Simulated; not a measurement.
# H-type TaSe2 bilayer (3R stacking) in a perpendicular field

Aim: how the H-type TaSe2 bilayer (3R stacking) screens a field along its normal, and what the field does to its bands. A positive field points along +c.

Calculated with an electronic-structure code; plane-wave DFT, PBE-D4, built-in PAW, in the first sound run; inputs show where later runs differ.

This is a report of a sequence of runs, with most program output left out.

## 1. The starting structure

The cell holds 6 atoms: 4 Se and 2 Ta. Its edges and angles: a = 3.470 Å, b = 3.470 Å, c = 52.235 Å, α = 90.0°, β = 90.0°, γ = 120.0°. Regions: layer 1: 2H-TaSe2, 3 atoms (2 Se and 1 Ta); layer 2: 2H-TaSe2, 3 atoms (2 Se and 1 Ta). Vacuum lies along c.

Coordinates:

```cif
data_structure
_symmetry_space_group_name_H-M 'P 1'
_symmetry_Int_Tables_number 1
_cell_length_a 3.4700
_cell_length_b 3.4700
_cell_length_c 52.2354
_cell_angle_alpha 90.000
_cell_angle_beta 90.000
_cell_angle_gamma 120.000
_cell_volume 544.70
loop_
_atom_site_label
_atom_site_type_symbol
_atom_site_fract_x
_atom_site_fract_y
_atom_site_fract_z
_atom_site_occupancy
Se1 Se 0.33333 0.66667 0.39820 1
Ta2 Ta 0.00000 0.00000 0.43426 1
Se3 Se 0.33333 0.66667 0.47033 1
Se4 Se 0.66667 0.33333 0.52967 1
Ta5 Ta 0.33333 0.66667 0.56574 1
Se6 Se 0.66667 0.33333 0.60180 1
```

## 2. Relaxing the slab

The starting cell is a guess, so the in-plane lattice and the atoms are relaxed first, with the slab cut off from its images along the normal.

Contents of input.yaml:

```yaml
crystal:
  lattice:
    - [3.47, 0.0, 0.0]
    - [-1.735, 3.0051081511, 0.0]
    - [0.0, 0.0, 52.2353743538]
  atoms:
    - { symbol: Se, position: [0.3333333333, 0.6666666667, 0.3981975865] }
    - { symbol: Ta, position: [0.0, 0.0, 0.4342621043], spin: 1.0 }
    - { symbol: Se, position: [0.3333333333, 0.6666666667, 0.4703266221] }
    - { symbol: Se, position: [0.6666666667, 0.3333333333, 0.5296733779] }
    - { symbol: Ta, position: [0.3333333333, 0.6666666667, 0.5657378957], spin: -1.0 }
    - { symbol: Se, position: [0.6666666667, 0.3333333333, 0.6018024135] }
  periodic: [true, true, false]
magnetization:
  spin_polarized: true
kpoints:
  mp_grid: { grid: [12, 12, 1] }
hamiltonian:
  xc: pbe
  dispersion: d4
scf:
  occupations: { method: fermi_dirac, width: 0.05 }
  convergence: { dr2_threshold: 1.0e-09 }
relax:
  f_tol: 0.004
  max_steps: 90
  cell: {}
output:
  write_potential: true
  write_density: true
  volumetric_format: npy
```

Command:

```bash
> dft run input.yaml --threads 4 --pin off --max-ram 12288MiB --backend cpu --events-out ev --progress --plain --runs-dir out
```

The job ended after 3.3 min (4 threads of Intel Xeon Platinum 8488C (Sapphire Rapids), shared host; peak memory 1.7 GiB).

Step by step:

```csv
step,energy less that of the first step (eV),largest force component (eV/Å),volume (Å³)
1,0.0000,2.4605,544.70
2,-1.1644,0.2275,537.75
3,-1.2047,0.0664,533.31
4,-1.1950,0.1678,535.72
5,-1.2085,0.0525,535.60
6,-1.2092,0.0115,534.74
7,-1.2092,0.0005,534.91
8*,-1.2089,0.0005,534.91
```

Relaxation steps marked * repeat the geometry before them on a plane-wave basis chosen anew for their cell, so energy and pressure can jump there. Relaxation step 4 was tried and not accepted.

Forces are held to the 6 operations that the run works with; a distortion that breaks them can't arise in this run.

```csv
cell as run,before,after,change
a (Å),3.470,3.439,-0.9 %
b (Å),3.470,3.439,-0.9 %
```

The atoms that moved most (Å, along periodic axes as changes of fractional coordinates times the final cell, across vacuum about the mean position):

```csv
atom,dx,dy,dz,length
Se6,0.000,0.000,-0.451,0.451
Se1,0.000,0.000,0.450,0.450
Ta2,0.000,0.000,0.251,0.251
Ta5,0.000,0.000,-0.249,0.249
Se3,0.000,0.000,0.041,0.041
Se4,0.000,0.000,-0.041,0.041
```

The relaxed structure:

```xyz
6
Lattice="3.4387 0.0000 0.0000 -1.7193 2.9780 0.0000 0.0000 0.0000 52.2354" Properties=species:S:1:pos:R:3
Se    0.0000    1.9853   21.2496
Ta    0.0000    0.0000   22.9344
Se    0.0000    1.9853   24.6090
Se    1.7193    0.9927   27.6268
Ta    0.0000    1.9853   29.3023
Se    1.7193    0.9927   30.9842
```

Numbers from this step:

| Item | Value |
| --- | --- |
| energy at zero smearing | -41747.5889 eV |

The lattice constant a goes from 3.470 to 3.439 Å.

## 3. Single point, field 0, start network

A sawtooth potential applies the field, turning back in the middle of the vacuum. With the dipole correction the typed value is the field outside the slab. The induced dipole is small, so the SCF threshold is tight.

The cell differs from the one that the last finished run ended in (c 52.235 → 27.735 Å).

Contents of input.yaml:

```yaml
crystal:
  lattice:
    - [3.438698439, 0.0, 0.0]
    - [-1.7193492195, 2.9780002041, 0.0]
    - [0.0, 0.0, 27.7345731405]
  atoms:
    - { symbol: Se, position: [0.3333333333, 0.6666666667, 0.3245047239] }
    - { symbol: Ta, position: [0.0, 0.0, 0.3852511858] }
    - { symbol: Se, position: [0.3333333333, 0.6666666667, 0.445631244] }
    - { symbol: Se, position: [0.6666666667, 0.3333333333, 0.5544406563] }
    - { symbol: Ta, position: [0.3333333333, 0.6666666667, 0.6148542425] }
    - { symbol: Se, position: [0.6666666667, 0.3333333333, 0.6754952761] }
kpoints:
  mp_grid: { grid: [18, 18, 1] }
  band_path:
    path: [[0, 0, 0], [0.5, 0, 0], [0.33333333, 0.33333333, 0], [0, 0, 0]]
    npoints: 16
hamiltonian:
  xc: pbe
  dispersion: d4
scf:
  occupations: { method: fermi_dirac, width: 0.05 }
  convergence: { dr2_threshold: 1.0e-10 }
efield:
  axis: 3
  dipole_correction: true
  ramp_position: 0.97
  ramp_width: 0.06
  amplitude: 0
output:
  dos: { projected: true, e_range: [-6, 5] }
  bader: true
  write_potential: true
  write_density: true
  volumetric_format: npy
  elf: true
```

Run time: 29 s. Hardware: 4 threads; peak memory 1.1 GiB; 1.9 min of CPU time.

This step gave:

| Quantity | Value |
| --- | --- |
| energy at zero smearing | -41747.5883 eV |
| work function, upper face | 5.386 eV |
| dipole along the normal | 4.78e-4 e·Å |

Running mean over a fixed 2.7 Å (it still follows the layers) of the planar mean; the ramp of the sawtooth is left out. The electron's electrostatic potential energy less the Fermi level by z:

z (Å), electron's electrostatic potential energy less the Fermi level (eV) and a bar from the least value:
```
        4       5.39 ##############################
        5       5.39 ##############################
        6       5.35 ##############################
        7       4.46 ############################
        8       1.27 #####################
        9      -3.05 ############
       10      -7.95 #
       11      -8.27 
       12      -5.55 ######
       13      -0.41 #################
       14       0.56 ###################
       15      -1.31 ###############
       16      -6.99 ###
       17      -8.32 
       18      -7.34 ##
       19      -1.61 ###############
       20       2.19 #######################
       21       4.96 #############################
       22       5.37 ##############################
       23       5.38 ##############################
       24       5.39 ##############################
```

The density of states has structure finer than the step of the table below, so its rows give means over 0.25 eV, whole bins alone (the curve runs from -6 to 1.99 eV). Peaks (eV: height): -4.480: 9.12, -4.210: 8.78, -3.740: 11.1, -3.570: 10.7, -3.520: 11.9, -2.720: 10.5, -1.750: 10.8.

Density of states against energy, zero at the Fermi level; means over each step:

```csv
energy (eV),density of states (states/eV a cell)
-5.75,0.603
-5.50,2.29
-5.25,2.98
-5.00,4.76
-4.75,3.42
-4.50,5.33
-4.25,5.21
-4.00,3.19
-3.75,5.68
-3.50,6.60
-3.25,2.41
-3.00,2.88
-2.75,6.66
-2.50,6.45
-2.25,3.99
-2.00,3.20
-1.75,7.61
-1.50,8.87
-1.25,6.72
-1.00,4.51
-0.75,2.06
-0.50,0.788
-0.25,4.23
0.00,5.49
0.25,3.04
0.50,1.87
0.75,0.387
1.00,0.223
1.25,0
```

Projected DOS per atom over height of the atomic layer and energy from the Fermi level. Layers: Se Ta Se Se Ta Se from below.

Ten even steps from '_' (0.00 states/eV) to '@' (1.89 states/eV), each cell a mean:
```
____________
____________
____________
__..____..__
__++____++__
..@@....@@..
__==____++__
::__....__::
**::++++::++
@@++%%%%++%%
====++++==**
------------
**++**++++++
==::==--::==
::::::::::::
**++****++**
--::----::--
++--==++--++
::--------::
::--====--::
....::::....
____________
```
Columns: height of the atomic layer (Å) from 9 to 18.7 (not evenly spaced); rows upwards: energy from the Fermi level (eV) from -5.96 to 1.96.

Electronic bands along the path, in eV, zero at the Fermi level:

| point | band 41 | band 42 | band 43 | band 44 | band 45 | band 46 | band 47 | band 48 |
| --- | --- | --- | --- | --- | --- | --- | --- | --- |
| Γ | -0.85 | -0.85 | -0.82 | -0.82 | 0.50 | 1.10 | 3.16 | 3.16 |
| halfway | -1.48 | -1.36 | -1.30 | -1.01 | -0.13 | -0.07 | 2.52 | 2.83 |
| M | -1.77 | -1.43 | -0.97 | -0.81 | -0.40 | -0.36 | 3.20 | 3.23 |
| halfway | -2.46 | -2.27 | -1.69 | -1.53 | 0.18 | 0.25 | 2.87 | 2.88 |
| K | -2.78 | -2.75 | -1.80 | -1.73 | 0.68 | 0.69 | 2.21 | 2.22 |
| halfway | -1.72 | -1.66 | -1.09 | -0.88 | -0.10 | -0.04 | 2.27 | 2.58 |
| Γ | -0.85 | -0.85 | -0.82 | -0.82 | 0.50 | 1.10 | 3.16 | 3.16 |

Electrostatic potential energy in the ca plane at fractional y = 0.667, with atoms of Se and Ta within 0.2 Å of it. With pseudopotentials it is smooth inside the atoms' cores, unlike the true potential.

Ten even steps from '0' (-30 eV) to '9' (8 eV), each cell a mean:
```
99999999999999999999987655788999999876788888
99999999999999999999987544689999999876688888
99999999999999999998887666788889999987788777
99999999999999999864457777764457999998875213
99999999999999999734435888734534899999861000
99999999999999999546644888636753799999840000
99999999999999999646644888635654899999850000
99999999999999999843336888753336899999863001
99999999999999999987678767777678999988887556
```
Columns run along c (16.0 Å, from fractional 0.07 to 0.64 of the cell; values clipped at the 3rd and 97th percentile), rows up along a (3.4 Å). Atoms in or near the plane, at fractional coordinates: Se at (0.32, 0.33), Se at (0.45, 0.33), Ta at (0.61, 0.33).

ELF in the ca plane at fractional y = 0.667, with atoms of Se and Ta within 0.2 Å of it. It is the smooth field of the valence electrons, not physical close to the nuclei.

Ten even steps from '0' (0.00) to '9' (0.88), each cell a mean:
```
00000000000000000123432122124331003788775323
00000000000000000011221122112210004788776434
00000000000000012456663111256654102677764212
00000000000000247888887312588888510256632453
00000000000002479997677523686689830012225777
00000000000012589983157523673269950001127416
00000000000002589995367523674379940012126647
00000000000001368998887423688899720134424776
00000000000000125778875211478876301467752222
```
Columns run along c (16.0 Å, from fractional 0.07 to 0.64 of the cell), rows up along a (3.4 Å). Atoms in or near the plane, at fractional coordinates: Se at (0.32, 0.33), Se at (0.45, 0.33), Ta at (0.61, 0.33).

Valence density in the ca plane at fractional y = 0.667, with atoms of Se and Ta within 0.2 Å of it. It is the smooth field of the valence electrons, not physical close to the nuclei.

Ten steps, logarithmic in the rise over the least value, from '0' (0 e/Å³) to '9' (33 e/Å³), each cell a mean:
```
00000000000000000000011111111000000011111111
00000000000000000000001121110000000111111101
00000000000000000001111111111110000011111111
00000000000000000112221111122221000001112332
00000000000000000136642111135652100000113555
00000000000000000259962111248973100000024555
00000000000000000248852111137863100000014555
00000000000000000124432111123432100000112444
00000000000000000011111111111111000011111111
```
Columns run along c (16.0 Å, from fractional 0.07 to 0.64 of the cell), rows up along a (3.4 Å). Atoms in or near the plane, at fractional coordinates: Se at (0.32, 0.33), Se at (0.45, 0.33), Ta at (0.61, 0.33).

The work function of the upper face is 5.39 eV.

## 4. Single point, field 0.03 V/Å

input.yaml, as its differences from that of step 3:

```diff
@@ -28,6 +28,4 @@
   ramp_width: 0.06
-  amplitude: 0
+  amplitude: 0.03
 output:
-  dos: { projected: true, e_range: [-6, 5] }
-  bader: true
   write_potential: true
@@ -35,2 +33 @@
   volumetric_format: npy
-  elf: true
```

Run time: 17 s. Hardware: 4 threads; peak memory 1 GiB; 65 s of CPU time.

The dipole is 0.0207 e·Å.

## 5. Single point, field -0.03 V/Å

input.yaml, as its differences from that of step 4:

```diff
@@ -28,3 +28,3 @@
   ramp_width: 0.06
-  amplitude: 0.03
+  amplitude: -0.03
 output:
```

It took 16 s on 4 threads; peak memory 1 GiB.

The dipole is -0.0198 e·Å.

## 6. Single point, field 0.15 V/Å

input.yaml, as its differences from that of step 5:

```diff
@@ -26,5 +26,5 @@
   dipole_correction: true
-  ramp_position: 0.97
-  ramp_width: 0.06
-  amplitude: -0.03
+  ramp_position: 0.9603
+  ramp_width: 0.0793
+  amplitude: 0.15
 output:
```

Wall time 17 s (4 threads); peak memory 1 GiB.

The dipole is 0.102 e·Å.

## 7. Atoms held, field 0.25 V/Å

input.yaml, as its differences from that of step 6:

```diff
@@ -28,3 +28,3 @@
   ramp_width: 0.0793
-  amplitude: 0.15
+  amplitude: 0.25
 output:
```

The job ended after 19 s (4 threads; peak memory 1 GiB).

The dipole is 0.169 e·Å.

## 8. Single point, field -0.25 V/Å

input.yaml, as its differences from that of step 7:

```diff
@@ -28,4 +28,6 @@
   ramp_width: 0.0793
-  amplitude: 0.25
+  amplitude: -0.25
 output:
+  dos: { projected: true, e_range: [-6, 5] }
+  bader: true
   write_potential: true
@@ -33 +35,2 @@
   volumetric_format: npy
+  elf: true
```

Run time: 31 s. Hardware: 4 threads; peak memory 1.1 GiB.

The dipole is -0.168 e·Å.

## 9. Response, atoms held

This step: plane-wave DFT, PBE-D4, built-in PAW; response to a field along the normal, atoms held.

The dipoles give the slope, and the difference of two potentials shows where the field is screened.

Numbers from this step:

- equivalent conductor thickness p/(ε₀AE): 11.94 Å
- distance between the outer atoms: 9.735 Å

The dipole of the cell by applied field:

```
applied field (V/Å)  dipole of the cell (e·Å)
             -0.250                    -0.168
             -0.030                   -0.0198
              0.000                    4.8e-4
              0.030                    0.0207
              0.150                     0.102
              0.250                     0.169
```

Local field over the applied field, running mean. From the potentials at -0.03 and 0.03 V/Å; running mean over 2.5 Å. Table of local field over applied field by z:

z (Å), local field over applied field and a bar from the least value:
```
      4.5      0.999 ##############################
      5.0      0.996 ##############################
      5.5      0.987 ##############################
      6.0      0.964 #############################
      6.5      0.908 ###########################
      7.0      0.796 ########################
      7.5      0.636 ###################
      8.0      0.459 ##############
      8.5      0.284 #########
      9.0      0.145 #####
      9.5      0.072 ##
     10.0      0.034 #
     10.5      0.015 #
     11.0      0.013 #
     11.5      0.008 
     12.0     -0.008 
     12.5     -0.006 
     13.0      0.000 
     13.5      0.000 
     14.0     -0.001 
     14.5      0.001 
     15.0     -0.003 
     15.5     -0.009 
     16.0     -0.001 
     16.5      0.013 #
     17.0      0.012 #
     17.5      0.023 #
     18.0      0.051 ##
     18.5      0.102 ###
     19.0      0.211 #######
     19.5      0.375 ###########
     20.0      0.553 #################
     20.5      0.724 ######################
     21.0      0.863 ##########################
     21.5      0.944 ############################
     22.0      0.979 #############################
     22.5      0.993 ##############################
     23.0      0.998 ##############################
     23.5      0.999 ##############################
```

Electrons, planar mean, per unit field. The induced electron density by z:

z (Å), induced electron density (e/Å³ per V/Å) and a bar from the least value:
```
      4.5    0.00001 ##############
      5.0    0.00002 ##############
      5.5    0.00006 ###############
      6.0    0.00017 ###############
      6.5    0.00046 ################
      7.0    0.00118 ####################
      7.5    0.00258 ##########################
      8.0    0.00358 ##############################
      8.5    0.00173 ######################
      9.0    0.00079 ##################
      9.5    0.00068 #################
     10.0   -0.00100 ##########
     10.5    0.00047 ################
     11.0    0.00052 #################
     11.5   -0.00009 ##############
     12.0   -0.00013 ##############
     12.5    0.00020 ###############
     13.0   -0.00018 ##############
     13.5   -0.00019 ##############
     14.0    0.00008 ###############
     14.5    0.00025 ###############
     15.0   -0.00007 ##############
     15.5   -0.00008 ##############
     16.0    0.00023 ###############
     16.5   -0.00006 ##############
     17.0   -0.00128 #########
     17.5    0.00108 ###################
     18.0    0.00002 ##############
     18.5   -0.00081 ###########
     19.0   -0.00101 ##########
     19.5   -0.00304 #
     20.0   -0.00328 
     20.5   -0.00176 #######
     21.0   -0.00073 ###########
     21.5   -0.00027 #############
     22.0   -0.00009 ##############
     22.5   -0.00003 ##############
     23.0   -0.00001 ##############
     23.5    0.00000 ##############
```

By hand: between -0.03 and 0.03 V/Å the dipole changes by 0.04053 e·Å, a slope of 0.6755 e·Å²/V. A perfect conductor of thickness t has p = ε₀AEt, so t = 180.95 × 0.6755 / 10.240 = 11.94 Å (e/ε₀ = 180.95 V·Å, A in Å²).

The induced dipole is that of a conductor 11.94 Å thick.

## 10. Field on, atoms free, field 0.1 V/Å

This step: plane-wave DFT, PBE-D4, built-in PAW.

Now the atoms may follow the field. A weak field makes forces of meV/Å to tens of meV/Å, so the force tolerance is set well below the usual one.

input.yaml, the sections that differ from step 8:

```yaml
kpoints:
  mp_grid: { grid: [12, 12, 1] }
efield:
  axis: 3
  dipole_correction: true
  ramp_position: 0.9603
  ramp_width: 0.0793
  amplitude: 0.1
relax:
  f_tol: 0.001
  max_steps: 60
output:
  write_potential: true
  write_density: true
  volumetric_format: npy
# crystal, hamiltonian, scf: as in step 8
```

It took 15 s on 4 threads; peak memory 0.83 GiB.

Hardly anything moved in the relaxation; the energy changed by under 0.2 meV an atom.

Numbers from this step:

* energy at zero smearing: -41747.5940 eV
* dipole along the normal: 0.06821 e·Å

The relaxation took 4 steps and lowered the energy by 6.8e-6 eV; the largest force on the free atoms ends at 2.5e-4 eV/Å.

The dipole is 0.0682 e·Å.

## 11. Field on, atoms free, field -0.1 V/Å

The opposite sign, again from the field-free geometry; the difference of the two cancels what relaxes without a field.

input.yaml, as its differences from that of step 10:

```diff
@@ -25,3 +25,3 @@
   ramp_width: 0.0793
-  amplitude: 0.1
+  amplitude: -0.1
 relax:
```

Wall time 18 s (4 threads); peak memory 0.84 GiB; 67 s of CPU time.

No atom moved by 0.005 Å in the relaxation.

Numbers from this step:

```yaml
energy_at_zero_smearing: -41747.5939 eV
dipole_along_the_normal: -0.06706 e·Å
```

The relaxation took 5 steps and lowered the energy by 6.5e-6 eV; the largest force on the free atoms ends at 2.8e-5 eV/Å.

The dipole is -0.0671 e·Å.

[end of part 1 of 2]

[Logs are printed without paths, hosts, clocks, repeated set-up lines and the standing remarks that a program may print on its own settings, such as how far it seeks lower states.]

[Hosts, paths, dates, database ids (printed as entryN), source tags and the programs' standing remarks are cut or masked in the printed files.]

[Maps of the electrostatic potential energy from the program leave out the sawtooth potential of an applied field or a dipole correction, so their vacuum need not be flat; planar profiles and work functions include it.]

[The density of states shown here was stored with 400 of the rows of the run's finer table, so its peaks can read low, often by over a quarter, or be missed, and its means over a window can be off by a tenth or more.]
